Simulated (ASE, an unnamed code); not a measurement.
# A ladder of settings on void in CeO2 (87 atoms), part 2 of 3

Aim: see how far forces, energy and pressure of void in CeO2 (87 atoms) move when the settings change, and what each change costs. A setting counts as converged where the r.m.s. difference of forces stays under 1 % of the r.m.s. force.

unnamed code; Kohn-Sham DFT, PBE, PAW (set soft_2), plane waves.

The cell: 29 Ce and 58 O. The main run has no spin polarisation. The Brillouin zone is sampled at Γ only, in a cell whose shortest periodic width is 11 Å. The levels lack spin–orbit coupling.

So far. Step 3 (Accuracy high): Forces differ from the reference by 0.036 meV/Å r.m.s., 0.0034 % of their size, well within a tolerance of 1 %. Step 4 (Own harder PAW set (930 eV)): Forces differ from the reference by 4.2 meV/Å r.m.s., 0.40 % of their size; the pressure by +0.068 GPa. It took 9.7 min and 40 cycles; the reference's time can't be set against it, since the two runs asked for unlike analyses.

## 5. Functional LDA

LDA has no gradient correction and tends to overbind.

This step: Kohn-Sham DFT, LDA, PAW (set soft_2), plane waves (unnamed code).

input.yaml reads:

```yaml
crystal:
  lattice:
    - [10.822, 0.0, 0.0]
    - [0.0, 10.822, 0.0]
    - [0.0, 0.0, 10.822]
  atoms:
    [... the 87 atom lines of step 2 ...]
kpoints:
  mp_grid: { grid: [1, 1, 1] }
hamiltonian:
  xc: lda
scf:
  occupations: { method: fermi_dirac, width: 0.05 }
output:
  forces: true
  stress: true
  populations: true
  dos:
    method: { smearing: { sigma: 0.08 } }
    de: 0.1
    projected: { site_lists: { Ce: [Ce], O: [O] } }
  eigenvalues: true
```

Command:

```
> dft run input.yaml --threads 4 --pin off --max-ram 8192MiB --backend cpu --events-out ev --progress --plain --runs-dir out
```

Numbers of over 12 decimals in the logs are rounded to 6 here.

What it wrote:

```text
[...]
Crystal: 87 atoms, lattice volume = 1267.426 Å³
Basis set: ecut = 420 eV, 24837 PW (Γ)
Bands: 596, of which v1, the nominal top of the filled ones, is band 348 counted from 1 (347 counted from 0)
Symmetry: 1 space group operations
[...]
k-points: 1
[...]
SCF iter   1: F=—  HF=-217875.358697 eV  |F-HF|=—  |Δ(HF+E_count)|=         —  Δρ=3.36e-2  dr2=1.58e1  ethr=1.77e-3  ⟨swp⟩=6.0  Hψ=2408  notcnv=0
[...]
SCF iter  23: F=—  HF=-217873.805303 eV  |F-HF|=—  |Δ(HF+E_count)|=   1.28e-8  Δρ=2.74e-6  dr2=1.34e-7  ethr=4.85e-11  ⟨swp⟩=2.0  Hψ=600  notcnv=0  defer=63
SCF iter  24: F=-217873.805302 eV  HF=-217873.805303 eV  |F-HF|=4.52e-8  |Δ(HF+E_count)|=   5.59e-9  Δρ=1.77e-6  dr2=5.14e-8  ethr=1.44e-11  ⟨swp⟩=11.0  Hψ=2108  notcnv=0
SCF 1 converged in 24 iterations: F = -217873.805302 eV  dr2 = 5.14e-8
[...]
SCF converged after 24 iterations
Free energy (F): -217873.805302 eV
[...]
Internal energy: -217873.629359 eV  (E = F + TS)
E sigma→0 (E₀):  -217873.717331 eV
Entropy (-TS):   -0.175943 eV (-2.022 meV/atom)
Fermi energy:    10.598984 eV
[...]
Σ components = -217873.805302   (vs F -217873.805302, Δ=0.00e0)
--- Forces (eV/Å), atoms counted from 1 ---
  atom   1  Ce    -0.71941580    -0.28386207    -0.36038550
  atom   2  O      0.08431358     0.34233264     0.11499658
  atom   3  O      0.67095285     0.65257668    -0.93088346
  atom   4  Ce    -1.30739392    -0.21542077     0.10576189
[...]
atom  87  O     -1.59547209     0.99502604     0.03292257
  max |Σ_I F_I| component: 1.49e-4 eV/Å
--- Stress (GPa, compression-positive) ---
       -7.642154       0.003044      -0.374275
        0.003044      -7.712841      -0.525042
       -0.374275      -0.525042      -7.189315
  P = ⅓ Tr σ = -7.5148 GPa (-75.148 kbar)
--- Band table (eV) ---
[...]
--- Löwdin populations: 87 sites ---
  site symbol       q [e]
     0     Ce     11.1408
     1      O      6.3937
     2      O      6.4674
[...]
86      O      6.3841
  spilling = 0.002143 (of n_electrons = 696.000000)
```

It took 68 s on 4 threads of Arm Neoverse V2, shared host; peak memory 2.1 GiB; 4.4 min of CPU time.

Forces differ from the reference by 110 meV/Å r.m.s., 11 % of their size; the pressure by -9.6 GPa.

## 6. Dispersion D3(BJ)+ATM

Semilocal functionals miss long-range dispersion, so a term for it is added. Such a term doesn't depend on the density, so the levels stay.

This step: Kohn-Sham DFT, PBE+D3(BJ) with three-body term, PAW (set soft_2), plane waves (unnamed code).

input.yaml, as its differences from that of step 5:

```diff
@@ -10,3 +10,4 @@
 hamiltonian:
-  xc: lda
+  xc: pbe
+  dispersion: d3bjatm
 scf:
```

What it wrote:

```text
[...]
Crystal: 87 atoms, lattice volume = 1267.426 Å³
Basis set: ecut = 420 eV, 24837 PW (Γ), exchange–correlation on 150×150×150 points (8 copies of the dense FFT grid, shifted against one another)
Bands: 596, of which v1, the nominal top of the filled ones, is band 348 counted from 1 (347 counted from 0)
Symmetry: 1 space group operations
[...]
k-points: 1
[...]
SCF iter   1: F=—  HF=-223758.738664 eV  |F-HF|=—  |Δ(HF+E_count)|=         —  Δρ=1.33e-2  dr2=5.94e0  ethr=1.77e-3  ⟨swp⟩=6.0  Hψ=2500  notcnv=0  defer=2
[...]
SCF iter  28: F=—  HF=-223758.461884 eV  |F-HF|=—  |Δ(HF+E_count)|=   4.39e-9  Δρ=3.06e-6  dr2=1.81e-7  ethr=4.78e-11  ⟨swp⟩=2.0  Hψ=853  notcnv=0  defer=59
SCF iter  29: F=-223758.461884 eV  HF=-223758.461884 eV  |F-HF|=8.66e-8  |Δ(HF+E_count)|=   4.45e-9  Δρ=2.17e-6  dr2=9.57e-8  ethr=1.44e-11  ⟨swp⟩=11.0  Hψ=2683  notcnv=0
SCF 1 converged in 29 iterations: F = -223758.461884 eV  dr2 = 9.57e-8
[...]
SCF converged after 29 iterations
Free energy (F): -223758.461884 eV
[...]
Internal energy: -223758.289859 eV  (E = F + TS)
E sigma→0 (E₀):  -223758.375871 eV
Entropy (-TS):   -0.172025 eV (-1.977 meV/atom)
Fermi energy:    11.004083 eV
[...]
Σ components = -223758.461884   (vs F -223758.461884, Δ=0.00e0)
--- Forces (eV/Å), atoms counted from 1 ---
  atom   1  Ce    -0.70895062    -0.30034744    -0.36976363
  atom   2  O      0.08545660     0.33434974     0.11191772
  atom   3  O      0.94439581     0.89703794    -0.76316842
  atom   4  Ce    -1.31354361    -0.22533761     0.08320892
[...]
atom  87  O     -1.46669781     0.83831334    -0.22347228
  max |Σ_I F_I| component: 2.49e-4 eV/Å
--- Stress (GPa, compression-positive) ---
       -0.346156      -0.004555      -0.300133
       -0.004556      -0.401749      -0.559230
       -0.300133      -0.559230       0.162389
  P = ⅓ Tr σ = -0.1952 GPa (-1.952 kbar)
--- Band table (eV) ---
[...]
--- Löwdin populations: 87 sites ---
  site symbol       q [e]
     0     Ce     11.0930
     1      O      6.4183
     2      O      6.4928
[...]
86      O      6.4065
  spilling = 0.002080 (of n_electrons = 696.000000)
```

Elapsed: 85 s, on 4 threads; peak memory 2.2 GiB.

Forces differ from the reference by 7.4 meV/Å r.m.s., 0.71 % of their size; the pressure by -2.3 GPa.

## 7. All settings compared

Each row is set against the plane-wave reference (Kohn-Sham DFT, PBE, PAW (set soft_2), plane waves; r.m.s. force component 1.04 eV/Å). Energies are set beside the reference only for runs with its functional, potentials and electron count. Times are for 4 threads of Arm Neoverse V2, shared host. The reference's time includes grids, which some other runs skip.

```
                        run  Δ force, r.m.s. (meV/Å)  share of r.m.s. force (%)  Δ energy (meV/atom)  Δ pressure (GPa)  cycles     time  host memory (GiB)
                  reference                        -                          -                    -                 -      29     87 s                2.2
              accuracy high                    0.036                     0.0034                    0                 0      35     96 s                2.4
own harder PAW set (930 eV)                     4.16                      0.400                    -            0.0678      40  9.7 min                7.2
             functional LDA                      110                       10.6                    -             -9.64      24     68 s                2.1
      dispersion D3(BJ)+ATM                     7.37                      0.708                    -             -2.32      29     85 s                2.2
```

## 8. The reference in detail

With the settings judged, the reference run is read for its physics.

Neighbours are counted within 2.77 Å (O-Ce).

Length of the force by element and coordination:

| element | coordination | atoms | mean length of the force (eV/Å) | spread | least | most |
| --- | --- | --- | --- | --- | --- | --- |
| Ce | all | 29 | 2.30 | 1.14 | 0.490 | 4.63 |
| Ce | 6 | 5 | 4.22 | 0.257 | 3.92 | 4.63 |
| Ce | 7 | 4 | 2.38 | 0.342 | 1.92 | 2.83 |
| Ce | 8 | 20 | 1.80 | 0.826 | 0.490 | 2.98 |
| O | all | 58 | 1.12 | 0.585 | 0.139 | 2.26 |
| O | 2 | 1 | 1.15 | 0 | 1.15 | 1.15 |
| O | 3 | 12 | 1.63 | 0.389 | 0.697 | 2.21 |
| O | 4 | 45 | 0.976 | 0.556 | 0.139 | 2.26 |

Löwdin charges by element and coordination (they lack the spilled electrons, 0.017 e an atom on average):

| element | coordination | atoms | mean charge (e) | spread | least | most |
| --- | --- | --- | --- | --- | --- | --- |
| Ce | all | 29 | 0.902 | 0.022 | 0.863 | 0.977 |
| Ce | 6 | 5 | 0.924 | 0.038 | 0.863 | 0.977 |
| Ce | 7 | 4 | 0.895 | 0.0212 | 0.880 | 0.931 |
| Ce | 8 | 20 | 0.899 | 0.0106 | 0.877 | 0.918 |
| O | all | 58 | -0.426 | 0.0229 | -0.504 | -0.346 |
| O | 2 | 1 | -0.346 | 0 | -0.346 | -0.346 |
| O | 3 | 12 | -0.421 | 0.0381 | -0.504 | -0.380 |
| O | 4 | 45 | -0.429 | 0.0115 | -0.454 | -0.399 |

Density of states as counts of states in windows of 1 eV (from the Fermi level), total and the larger projections:

| from (eV) | to (eV) | total | Ce f | O p | Ce d |
| --- | --- | --- | --- | --- | --- |
| -14 | -13 | 19.7 | 0.1 | 0.5 | 0.5 |
| -13 | -12 | 5.7 | 0.0 | 0.0 | 0.0 |
| -12 | -6 | 0.0 | 0.0 | 0.0 | 0.0 |
| -6 | -5 | 11.8 | 0.0 | 7.8 | 3.4 |
| -5 | -4 | 62.1 | 1.4 | 44.6 | 13.5 |
| -4 | -3 | 83.6 | 4.2 | 61.4 | 13.0 |
| -3 | -2 | 104.5 | 10.4 | 82.8 | 6.9 |
| -2 | -1 | 65.8 | 9.1 | 52.3 | 2.2 |
| -1 | 0 | 20.0 | 3.6 | 15.1 | 0.8 |
| 0 | 1 | 180.5 | 170.6 | 5.8 | 2.7 |
| 1 | 2 | 211.4 | 189.5 | 17.0 | 2.2 |
| 2 | 3 | 20.9 | 13.9 | 3.5 | 2.0 |
| 3 | 4 | 13.0 | 0.7 | 2.2 | 8.8 |
| 4 | 5 | 31.6 | 0.4 | 4.4 | 25.3 |

Between -26 and -14 eV lie 265 more states.

The stored curve holds about 638 of the 696 electrons; the rest, give or take the few that broadening carries across the Fermi level, lie in deeper levels below its range.

The levels nearest the highest filled one (over half full), pooled over k-points and spins:

```
level less the highest filled one (eV)  occupation
                                -0.620           2
                                -0.549           2
                                -0.425           2
                                -0.384           2
                                -0.303        2.00
                                     0        1.32
                                0.0938       0.461
                                 0.178       0.104
                                 0.213       0.054
                                 0.261       0.021
                                 0.280       0.014
                                 0.321       0.006
```

Electrostatic potential energy in the bc plane at fractional x = 0.533, through the centre, with atoms of Ce within 0.45 Å of it. With pseudopotentials it is smooth inside the atoms' cores, unlike the true potential.

Ten even steps from '_' (-42 eV) to '@' (15 eV), each cell a mean:
```
__..==%%@@@@@@@@@@@@@@@@**--____..++%%@@@@@@@@@@@@@@@@##--__
--++##%%@@@@@@@@@@@@@@@@%%**====++##@@@@@@@@@@@@@@@@@@%%**==
%%%%@@@@@@@@@@@@@@@@@@@@@@@@%%%%%%@@@@@@@@@@@@@@@@@@@@@@%%%%
@@@@@@@@@@%%##**##%%@@@@@@@@@@@@@@@@@@@@%%##****%%@@@@@@@@@@
@@@@@@@@%%**--::::++%%@@@@@@@@@@@@@@@@%%**--::::==##@@@@@@@@
@@@@@@@@##==______::**@@@@@@@@@@@@@@@@%%==..____::**%%@@@@@@
@@@@@@@@%%++..____--**%%@@@@@@@@@@@@@@%%++::____--**@@@@@@@@
@@@@@@@@@@##++====**%%@@@@@@@@@@@@@@@@%%##++====**%%@@@@@@@@
@@@@@@@@@@@@%%%%%%%%@@@@@@@@@@@@@@@@@@@@%%%%%%%%@@@@@@@@@@@@
**##%%@@@@@@@@@@@@@@@@@@@@@@@@@@@@@@@@@@@@@@@@@@@@@@@@@@%%##
::--**%%@@@@@@@@@@@@@@@@@@@@@@@@@@@@@@@@@@@@@@@@@@@@@@%%++::
__..==##@@@@@@@@@@@@@@@@@@@@@@@@@@@@@@@@@@@@@@@@@@@@@@**--__
__..++%%@@@@@@@@@@@@@@@@@@@@@@@@@@@@@@@@@@@@@@@@@@@@@@##--__
==++##@@@@@@@@@@@@@@@@@@@@@@@@@@@@@@@@@@@@@@@@@@@@@@@@%%**==
%%%%@@@@@@@@@@@@%%@@@@@@@@@@@@@@@@@@@@@@@@%%%%@@@@@@@@@@@@%%
@@@@@@@@@@%%##****##%%@@@@@@@@@@@@@@@@%%%%##****%%@@@@@@@@@@
@@@@@@@@%%**--::::==##%%@@@@@@@@@@@@%%%%**--..::++##@@@@@@@@
@@@@@@@@%%==______::**%%@@@@@@@@@@@@%%##==______::**%%@@@@@@
@@@@@@@@%%++..____--**%%@@@@@@@@@@@@@@%%++..____--##@@@@@@@@
@@@@@@@@@@##++====**%%@@@@@@@@@@@@@@@@%%##++====**%%@@@@@@@@
@@@@@@@@@@@@%%%%%%%%@@@@@@@@@@@@@@@@@@@@@@%%%%%%@@@@@@@@@@@@
**##%%@@@@@@@@@@@@@@@@@@@@%%##**##%%@@@@@@@@@@@@@@@@@@@@%%##
::--**%%@@@@@@@@@@@@@@@@##==::::--**%%@@@@@@@@@@@@@@@@%%++::
____==##@@@@@@@@@@@@@@%%**::____..==%%@@@@@@@@@@@@@@@@**--__
```
Columns run along b (10.8 Å; values clipped at the 3rd and 97th percentile), rows up along c (10.8 Å). Atoms in or near the plane, at fractional coordinates: Ce at (0.00, 0.00), Ce at (0.25, 0.25), Ce at (0.00, 0.50), Ce at (0.25, 0.75), Ce at (0.50, 0.00), Ce at (0.75, 0.25), Ce at (0.75, 0.75).

[end of part 2 of 3]

[Logs are printed without paths, hosts, clocks, repeated set-up lines and the standing remarks that a program may print on its own settings, such as how far it seeks lower states.]

[Hosts, paths, dates, database ids (printed as entryN), source tags and the programs' standing remarks are cut or masked in the printed files.]
